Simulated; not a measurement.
# Photoemission of C(111) with NH2 on 25 % of the top atoms and H on the rest, part 3 of 4

What would XPS and angle-resolved spectra of C(111) with NH2 on 25 % of the top atoms and H on the rest look like?

DFT, PBE, plane-wave PAW, scalar-relativistic; PAW set soft_1.

So far: The structure; Relaxation; Layer-resolved bands, DOS and potential.

## 3. Layer-resolved bands, DOS and potential (continued)

Maxima picked by a test of local sharpness, so broad peaks and shoulders can be missing; peaks within 0.45 eV of a curve's cut are left out. Valence peaks, by row, the first 40 of 70 rows:

```csv
photon energy (eV),binding energy (eV),height (% of the maximum within 13 eV),main shell,its share (%)
21.2,8.553,59.16,C 2p,51.18
21.2,8.103,71.56,C 2p,55.59
21.2,7.553,71.93,C 2p,62.87
21.2,7.203,69.23,C 2p,58.99
21.2,6.003,89.88,C 2p,77.39
21.2,5.403,56.51,C 2p,79.08
21.2,4.853,100,C 2p,77.9
21.2,4.403,86.32,C 2p,74.98
21.2,3.253,55.37,C 2p,84.97
21.2,2.903,60.56,C 2p,85.03
21.2,2.603,55,C 2p,80.48
21.2,2.153,56.93,C 2p,61.9
21.2,1.753,62.3,C 2p,46.78
21.2,1.353,61.32,N 2p,47.09
60,18.65,42.48,N 2s,60.36
60,17.75,45.36,N 2s,69.04
60,8.603,70.08,N 2p,65.17
60,8.153,78.32,N 2p,61.36
60,7.553,71.8,N 2p,54.58
60,7.253,72.8,N 2p,61.4
60,6.053,67.32,C 2p,49.44
60,5.453,41.54,C 2p,48.99
60,4.853,68.44,C 2p,54.05
60,4.453,53.94,C 2p,57.07
60,2.853,40.75,C 2p,54.21
60,2.653,41.31,C 2p,46.43
60,1.753,98.5,N 2p,78.48
60,1.353,100,N 2p,78.55
1487,19.35,68.88,C 2s,78.12
1487,18.65,121.2,N 2s,50.66
1487,18.2,79.9,C 2s,61.7
1487,17.7,123,N 2s,59.41
1487,17.55,123.9,C 2s,55.15
1487,17,76.61,C 2s,80.54
1487,16,111.6,C 2s,88.52
1487,15.45,124.1,C 2s,83.9
1487,14.55,157.7,C 2s,90.91
1487,13.5,94.07,C 2s,93.91
1487,11.65,81.67,C 2s,94.99
1487,10.95,100,C 2s,93.75
```

From the valence-band maximum. Table of planar mean, electrostatic potential by z:

| z (Å) | planar mean, electrostatic potential (eV) |
| --- | --- |
| 0.0 | 3.71 |
| 0.5 | 3.69 |
| 1.0 | 3.68 |
| 1.5 | 3.68 |
| 2.0 | 3.68 |
| 2.5 | 3.68 |
| 3.0 | 3.68 |
| 3.5 | 3.68 |
| 4.0 | 3.67 |
| 4.5 | 3.67 |
| 5.0 | 3.66 |
| 5.5 | 3.61 |
| 6.0 | 3.39 |
| 6.5 | 2.46 |
| 7.0 | -0.779 |
| 7.5 | -1.52 |
| 8.0 | -13.6 |
| 8.5 | -18.2 |
| 9.0 | -7.49 |
| 9.5 | -1.68 |
| 10.0 | -12.6 |
| 10.5 | -18.8 |
| 11.0 | -9.09 |
| 11.5 | -1.33 |
| 12.0 | -11.2 |
| 12.5 | -19.2 |
| 13.0 | -10.1 |
| 13.5 | -0.628 |
| 14.0 | -2.06 |
| 14.5 | -1.13 |
| 15.0 | 2.27 |
| 15.5 | 3.50 |
| 16.0 | 3.70 |
| 16.5 | 3.73 |
| 17.0 | 3.74 |
| 17.5 | 3.74 |
| 18.0 | 3.74 |
| 18.5 | 3.74 |
| 19.0 | 3.74 |
| 19.5 | 3.74 |
| 20.0 | 3.74 |
| 20.5 | 3.74 |
| 21.0 | 3.73 |
| 21.5 | 3.71 |

The intensity has structure finer than the step of the table below, so its rows give means over 1 eV, whole bins alone (the curve runs from -22.3 to 1.47 eV). Peaks (eV: height): N K -10.2: 15.2, -8.1: 63.5, -1.7: 99.9; N K, E along x -8.6: 135, -7.1: 134, -5.9: 50.2; N K, E along y -1.7: 269; N K, E along z -8.0: 83.8, -6.4: 48.2, -4.9: 50.1, -1.4: 39.2; C K -7.5: 55.4, -6.0: 88.1, -4.8: 99.4, -2.9: 68.8.

Shapes are the site's partial DOS without matrix elements, which overweights lines from ligand s bands. The intensity by emission energy less the core level's binding energy, zero at the valence-band maximum; means over each step; 7 of 8 lines; values in % of the unpolarised maximum:

```
emission energy less the core level's binding energy (eV)     N K  N K, E along x  N K, E along y  N K, E along z    C K  C K, E along x  C K, E along y
                                                      -21  0.0961          0.0372          0.0621           0.189  0.231           0.192           0.192
                                                      -20   0.496          0.0641           0.271            1.15   2.02            2.20            2.21
                                                      -19    2.22           0.105            2.33            4.22   5.57            5.61            5.62
                                                      -18    1.82           0.231            3.65            1.59   7.47            7.28            7.21
                                                      -17   0.922           0.338            2.07           0.354   9.31            9.96            9.96
                                                      -16    1.21           0.613            1.88            1.12   12.9            13.7            13.7
                                                      -15    1.86           0.854            1.80            2.91   13.9            15.2            15.2
                                                      -14    2.46           0.971            1.55            4.85   12.5            14.1            14.0
                                                      -13    2.98           0.845            1.24            6.87   12.3            14.8            14.6
                                                      -12    3.59            2.36            1.51            6.91   19.9            23.5            23.0
                                                      -11    8.67            6.56            3.26            16.2   32.4            28.6            28.8
                                                      -10    9.43            6.92            2.90            18.5   24.2            22.2            22.5
                                                       -9    23.6            52.0            3.96            14.9   22.6            24.4            23.0
                                                       -8    58.1            94.9            13.4            65.9   50.0            42.5            44.4
                                                       -7    46.6            92.6            9.19            38.1   47.4            46.1            45.9
                                                       -6    29.7            39.2            13.0            36.9   69.7            68.7            70.1
                                                       -5    22.3            15.4            16.0            35.5   78.2            71.4            71.4
                                                       -4    13.5           10.00            19.9            10.7   71.5            71.9            71.6
                                                       -3    18.9            3.39            44.0            9.44   64.3            66.2            64.0
                                                       -2    71.3            1.60             191            21.2   42.7            42.1            41.2
                                                       -1    41.2           0.789             107            15.5   20.8            22.8            24.6
                                                        0    1.59           0.149            4.02           0.599   4.38            6.08            6.36
```

Table of broadened DOS, unweighted empty DOS by E, zero at the valence-band maximum; read off at these points:

```
E (eV)  broadened DOS, unweighted empty DOS (states/eV/cell)
 -0.93                                                     0
 -0.73                                                     0
 -0.53                                                     0
 -0.23                                                     0
 -0.03                                                     0
  0.17                                                     0
  0.37                                                     0
  0.67                                                     0
  0.87                                                     0
  1.07                                                     0
  1.27                                                     0
  1.47                                                     0
  1.77                                                4.0e-5
  1.97                                               0.00102
  2.17                                                0.0137
  2.37                                                 0.101
  2.57                                                 0.426
  2.87                                                  1.41
  3.07                                                  2.01
  3.27                                                  2.45
  3.47                                                  2.50
  3.77                                                  2.63
  3.97                                                  3.28
  4.17                                                  3.29
  4.37                                                  2.91
  4.57                                                  3.57
  4.87                                                  5.65
  5.07                                                  5.51
  5.27                                                  5.58
  5.47                                                  6.93
  5.67                                                  8.44
  5.97                                                  9.27
  6.17                                                  10.0
  6.37                                                  11.3
  6.57                                                  12.0
  6.87                                                  12.3
  7.07                                                  12.7
  7.27                                                  13.1
```

Recipe: projected DOS times atomic cross section and asymmetry factor (linear light, 10° from the polarisation), occupied states only, Fermi edge at 77 K, a Lorentzian width of 0.1 eV growing by 0 eV per eV of binding energy, and a resolution of 0.1 eV. Each atom is damped by exp[−depth/(λ cos θ)], θ = 75° from the normal, λ from the universal curve. Curves are cut 10 eV under the photon energy, above any shell that the free atom's threshold puts out of reach, or at the lower edge of the window: 11.2 eV at 21.2 eV, 22.4 eV at 60 eV, 22.4 eV at 1486.7 eV, 22.4 eV at 2150 eV and 22.4 eV at 9251.7 eV. Matrix elements of the solid and inelastic losses aren't modelled, nor non-dipole terms, which matter above 3 keV.

How the area divides among the shells (%):

| shell | 21.2 eV | 60 eV | 1486.7 eV | 2150 eV | 9251.7 eV |
| --- | --- | --- | --- | --- | --- |
| N 2s | 0.0 | 9.8 | 16.3 | 15.7 | 13.6 |
| N 2p | 16.4 | 38.3 | 1.2 | 0.7 | 0.1 |
| H 1s | 11.5 | 6.5 | 0.3 | 0.3 | 0.1 |
| C 2s | 2.2 | 13.5 | 78.5 | 81.0 | 85.6 |
| C 2p | 69.9 | 31.9 | 3.6 | 2.3 | 0.5 |

Regions along c: top from 12.4 to 18.6 Å, middle from 9.2 to 12.4 Å, bottom from 3.0 to 9.2 Å. The top region's edge passes close to a layer, so the weights are only a guide.

States with weight above 0.08 nearest the zero at K of the zone, within the window kept, -6.6 to 7.3 eV (levels that the program groups as degenerate share a row):

```csv
E (eV),"weight, total","weight, top","weight, middle","weight, bottom"
-4.93,0.27,0.03,0.13,0.11
-4.93,0.50,0.03,0.24,0.23
-4.89,0.17,0.03,0.11,0.03
-4.85,0.62,0.13,0.39,0.10
-4.82,0.58,0.05,0.13,0.40
-4.41,0.28,0.12,0.09,0.07
-2.16,0.11,0.09,0.01,0.00
-1.36,0.16,0.14,0.01,0.00
4.31,0.11,0.09,0.01,0.00
4.88,0.08,0.07,0.02,0.00
```

States with weight above 0.08 nearest the zero at Γ of the zone, within the window kept, -6.6 to 7.3 eV (levels that the program groups as degenerate share a row):

| E (eV) | weight, total | weight, top | weight, middle | weight, bottom |
| --- | --- | --- | --- | --- |
| -2.13 | 0.68 | 0.19 | 0.41 | 0.07 |
| -2.02 | 1.00 | 0.13 | 0.70 | 0.17 |
| -1.84 | 0.62 | 0.08 | 0.37 | 0.18 |
| -1.41 | 0.88 | 0.19 | 0.41 | 0.28 |
| -1.09 | 1.00 | 0.27 | 0.27 | 0.45 |
| -0.99 | 0.90 | 0.23 | 0.24 | 0.43 |
| -0.03 | 1.00 | 0.14 | 0.50 | 0.36 |
| 0.00 | 0.98 | 0.16 | 0.50 | 0.33 |
| 2.69 | 0.83 | 0.68 | 0.02 | 0.10 |
| 2.89 | 0.99 | 0.08 | 0.04 | 0.75 |

States with weight above 0.08 nearest the zero at M of the zone, within the window kept, -6.6 to 7.3 eV (levels that the program groups as degenerate share a row):

```csv
E (eV),"weight, total","weight, top","weight, middle","weight, bottom"
-4.32,0.48,0.14,0.12,0.22
-4.27,0.32,0.09,0.08,0.15
-4.21,0.19,0.06,0.05,0.09
-3.44,0.47,0.06,0.22,0.19
-3.08,0.48,0.10,0.24,0.13
-2.99,0.46,0.07,0.23,0.16
-2.96,0.33,0.05,0.17,0.11
-2.93,0.19,0.04,0.10,0.06
-2.13,0.10,0.06,0.03,0.01
-1.84,0.11,0.08,0.02,0.00
```

The largest force component on a free atom is 0.020 eV/Å, so the atoms are at rest for these settings too.

## 4. Z+1 stand-in on atom 7

System of this step: H9C23N2. The cell holds 34 atoms: 9 H, 2 N and 23 C. Its edges and angles: a = 5.044 Å, b = 5.044 Å, c = 21.664 Å, α = 90.0°, β = 90.0°, γ = 60.0°. It derives from C. Regions: ad, 6 atoms (1 N and 5 H); L1, 4 atoms (1 N and 3 C); L2, 4 atoms (4 C); L3, 4 atoms (4 C); mid, 4 atoms (4 C); rest, 12 atoms (8 C and 4 H). Vacuum lies along c.

An atom with a screened core hole acts much like the next element, so total energies with that element on different sites give core-level shifts.

input.yaml

```yaml
crystal:
  lattice:
    - [5.044499777, 0.0, 0.0]
    - [2.5222498885, 4.3686649563, 0.0]
    - [0.0, 0.0, 21.6636689229]
  atoms:
    - { symbol: H, position: [0.1159760381, 0.0891292305, 0.6755632773] }
    - { symbol: H, position: [0.7948947313, 0.0891292305, 0.6755632773] }
    - { symbol: "N", position: [0.0109837726, -0.0219675451, 0.6578005088] }
    - { symbol: H, position: [0.5013420123, -0.0026840246, 0.6380537705] }
    - { symbol: H, position: [0.0004231513, 0.504150008, 0.6380806533] }
    - { symbol: H, position: [0.4954268407, 0.504150008, 0.6380806533] }
    - { symbol: "N", position: [0.0006112276, -0.0012224553, 0.5895892522] }
    - { symbol: C, position: [0.5001803201, -0.0003606402, 0.5870464613] }
    - { symbol: C, position: [0.0001640748, 0.4993059563, 0.5872105141] }
    - { symbol: C, position: [0.5005299689, 0.4993059563, 0.5872105141] }
    - { symbol: C, position: [0.833470787, 0.3330584261, 0.5649750358] }
    - { symbol: C, position: [0.333393491, 0.3332130181, 0.5645400619] }
    - { symbol: C, position: [0.8339420047, 0.8325173507, 0.5649835511] }
    - { symbol: C, position: [0.3335406446, 0.8325173507, 0.5649835511] }
    - { symbol: C, position: [0.8338167337, 0.3323665326, 0.4933249981] }
    - { symbol: C, position: [0.3334520942, 0.3330958116, 0.4930828511] }
    - { symbol: C, position: [0.8338470336, 0.8337874866, 0.4933287555] }
    - { symbol: C, position: [0.3323654798, 0.8337874866, 0.4933287555] }
    - { symbol: C, position: [0.166580858, 0.1666050259, 0.4694222471] }
    - { symbol: C, position: [0.6668141161, 0.1666050259, 0.4694222471] }
    - { symbol: C, position: [0.1666680492, 0.6666639016, 0.4694554058] }
    - { symbol: C, position: [0.6667004159, 0.6665991682, 0.4696921783] }
    - { symbol: C, position: [0.1666666665, 0.166666667, 0.398125181] }
    - { symbol: C, position: [0.6666666665, 0.166666667, 0.398125181] }
    - { symbol: C, position: [0.1666666665, 0.666666667, 0.398125181] }
    - { symbol: C, position: [0.6666666665, 0.666666667, 0.398125181] }
    - { symbol: C, position: [0.0, 0.0, 0.374359488] }
    - { symbol: C, position: [0.5, 0.0, 0.374359488] }
    - { symbol: C, position: [0.0, 0.5, 0.374359488] }
    - { symbol: C, position: [0.5, 0.5, 0.374359488] }
    - { symbol: H, position: [0.0, 0.0, 0.323121629] }
    - { symbol: H, position: [0.5, 0.0, 0.323121629] }
    - { symbol: H, position: [0.0, 0.5, 0.323121629] }
    - { symbol: H, position: [0.5, 0.5, 0.323121629] }
kpoints:
  mp_grid: { grid: [6, 6, 1] }
scf:
  occupations: { method: fermi_dirac, width: 0.02 }
  n_extra_bands: 26
hamiltonian:
  xc: pbe
  pseudopotentials: { kind: paw, paw: { folder: soft_1 } }
output:
  forces: true
  write_potential: true
  volumetric_format: []
efield:
  axis: 3
  dipole_correction: true
```

Command:

```sh
> dft run input.yaml --threads 4 --pin off --max-ram 11264MiB --backend cpu --events-out ev --progress --plain --runs-dir out
```

Numbers of over 12 decimals in the logs are rounded to 6 here.

The program printed:

```text
[...]
Crystal: 34 atoms, lattice volume = 477.418 Å³
Basis set: ecut = 420 eV, 9415 PW (Γ), exchange–correlation on 72×72×300 points (8 copies of the dense FFT grid, shifted against one another)
Bands: 82, of which v1, the nominal top of the filled ones, is band 56 counted from 1 (55 counted from 0)
Symmetry: 2 space group operations
[...]
k-points: 13 of 36 (time reversal used)
[...]
SCF iter   1: F=—  HF=-6688.856030 eV  |F-HF|=—  |Δ(HF+E_count)|=         —  Δρ=8.98e-2  dr2=3.82e1  ethr=3.10e-3  p=-0.000 e·Å  D=-6.10e-7 V/Å  ΔV_dip=0.00 eV  dr2_dipole=3.06e-1  V_vac-E_F(+/−)=3.92/3.92 eV  ⟨swp⟩=8.7  Hψ=6564  notcnv=0  defer=111
[...]
SCF iter  20: F=-6677.197103 eV  HF=-6677.197103 eV  |F-HF|=6.09e-8  |Δ(HF+E_count)|=   8.34e-9  Δρ=1.41e-6  dr2=5.31e-8  ethr=9.01e-11  p=-0.101 e·Å  D=-3.82e-2 V/Å  ΔV_dip=0.83 eV  dr2_dipole=3.59e-8  V_vac-E_F(+/−)=2.86/2.03 eV  ⟨swp⟩=33.3  Hψ=14140  notcnv=0
WARN: efield: at this solve's end the planar-averaged density reaches 1.35e-4 e/Å³ inside the ramp window [0.9032, 0.0955] (bound 1e-5 e/Å³); the window's nearer edge stands 4.93 Å from this solve's nearest atom along the axis. Its work functions, free energy, forces, stress, dipole, levels and responses can be off, and this figure does not tell by how much. The cell may have no vacuum along `efield.axis`. A short vacuum, a low `basis.ecutwfc` or `basis.ecutrho_ratio` and negative occupations (`scf.occupations.method`) can put density there. See the manual's quickstart, § The vacuum guard
SCF 1 converged in 20 iterations: F = -6677.197103 eV  dr2 = 5.31e-8
[...]
SCF converged after 20 iterations
Free energy (F): -6677.197103 eV
[...]
Internal energy: -6677.188974 eV  (E = F + TS)
E sigma→0 (E₀):  -6677.193038 eV
Entropy (-TS):   -0.008129 eV (-0.239 meV/atom)
Fermi energy:    4.034254 eV
Dipole field:    D = -0.038068 V/Å  (p = -0.100437 e·Å, saw-weighted, corrected)
Work function:   Φ+ = 2.8596 eV   Φ− = 2.0325 eV (in doubt: plateau slope 1.7e-2 eV/Å)
[...]
Vacuum region:   at the solve's end the planar-averaged density reaches 1.35e-4 e/Å³ inside the ramp window [0.9032, 0.0955] (bound 1e-5 e/Å³)
[...]
--- Forces (eV/Å), atoms counted from 1 ---
  atom   1  H      0.70044927     0.29753949     0.28136387
  atom   2  H     -0.70044927     0.29753949     0.28136387
  atom   3  N      0.00000000    -0.87750943     0.16911225
  atom   4  H      0.00000000     0.10912472     0.40045168
  atom   5  H      0.04846709    -0.06202953     0.29654287
  atom   6  H     -0.04846709    -0.06202953     0.29654287
  atom   7  N      0.00000000     0.33727845    -0.11458066
  atom   8  C      0.00000000     0.14631900     0.22781750
  atom   9  C      0.24412412    -0.11208932     0.41729176
  atom  10  C     -0.24412412    -0.11208932     0.41729176
  atom  11  C      0.00000000     1.56022916    -0.85427264
  atom  12  C      0.00000000    -0.02504683    -0.27596058
  atom  13  C     -1.42573992    -0.76321365    -0.83543039
  atom  14  C      1.42573992    -0.76321365    -0.83543039
  atom  15  C      0.00000000    -0.48911391     0.06385761
  atom  16  C      0.00000000     0.01493689     0.09287942
  atom  17  C      0.46473484     0.26210587     0.10419828
  atom  18  C     -0.46473484     0.26210587     0.10419828
  atom  19  C      0.05544271     0.02659558    -0.11667440
  atom  20  C     -0.05544271     0.02659558    -0.11667440
  atom  21  C      0.00000000    -0.06293297    -0.15377620
  atom  22  C      0.00000000     0.00595428     0.35528827
  atom  23  C     -0.01994436    -0.01389642    -0.90549303
  atom  24  C      0.01994436    -0.01389642    -0.90549303
  atom  25  C      0.00000000     0.01372546    -0.90281785
  atom  26  C      0.00000000    -0.00153376    -0.89452299
  atom  27  C      0.00000000    -0.00122628     0.67854451
  atom  28  C      0.00000000     0.01593642     0.72249026
  atom  29  C      0.01299021    -0.00761338     0.72594836
  atom  30  C     -0.01299021    -0.00761338     0.72594836
  atom  31  H      0.00000000    -0.00106615     0.12949204
  atom  32  H      0.00000000    -0.01239923     0.14125024
  atom  33  H     -0.00990768     0.00625439     0.13975167
  atom  34  H      0.00990768     0.00625439     0.13975167
  max |Σ_I F_I| component: 2.51e-4 eV/Å
--- Band table (eV; the first three rows and the last of 13) ---
  k-point 0: bands = [... 52 lower, -1.4609, -0.1465, -0.1422, 3.3149, 3.8440, 3.9109, 5.0670, 5.0847, ... 22 higher]
  k-point 1: bands = [... 52 lower, -1.5727, -0.8516, -0.4134, 3.5649, 4.0440, 4.1420, 5.1760, 5.4336, ... 22 higher]
  k-point 2: bands = [... 52 lower, -2.0225, -1.5604, -1.0760, 4.0301, 4.3954, 4.5140, 5.0063, 5.6802, ... 22 higher]
  k-point 12: bands = [... 52 lower, -2.2617, -1.8875, -1.5081, 4.6337, 4.8983, 4.9623, 5.2406, 5.6395, ... 22 higher]
```

Wall time 24 s (4 threads of Intel Xeon Platinum 8375C at 2.90GHz (Ice Lake), shared host); peak memory 1.3 GiB.

This run has no spin polarisation although its electron count is odd.

Numbers from this step:

* free energy: -6677.1971 eV
* energy at zero smearing: -6677.1930 eV
* smearing term TS: 0.008129 eV
* Fermi energy: 4.034 eV

(Part 3 of 4 ends here.)

[Logs are printed without paths, hosts, clocks, repeated set-up lines and the standing remarks that a program may print on its own settings, such as how far it seeks lower states.]

[Hosts, paths, dates, database ids (printed as entryN), source tags and the programs' standing remarks are cut or masked in the printed files.]

[Maps of the electrostatic potential energy from the program leave out the sawtooth potential of an applied field or a dipole correction, so their vacuum need not be flat; work functions include it.]
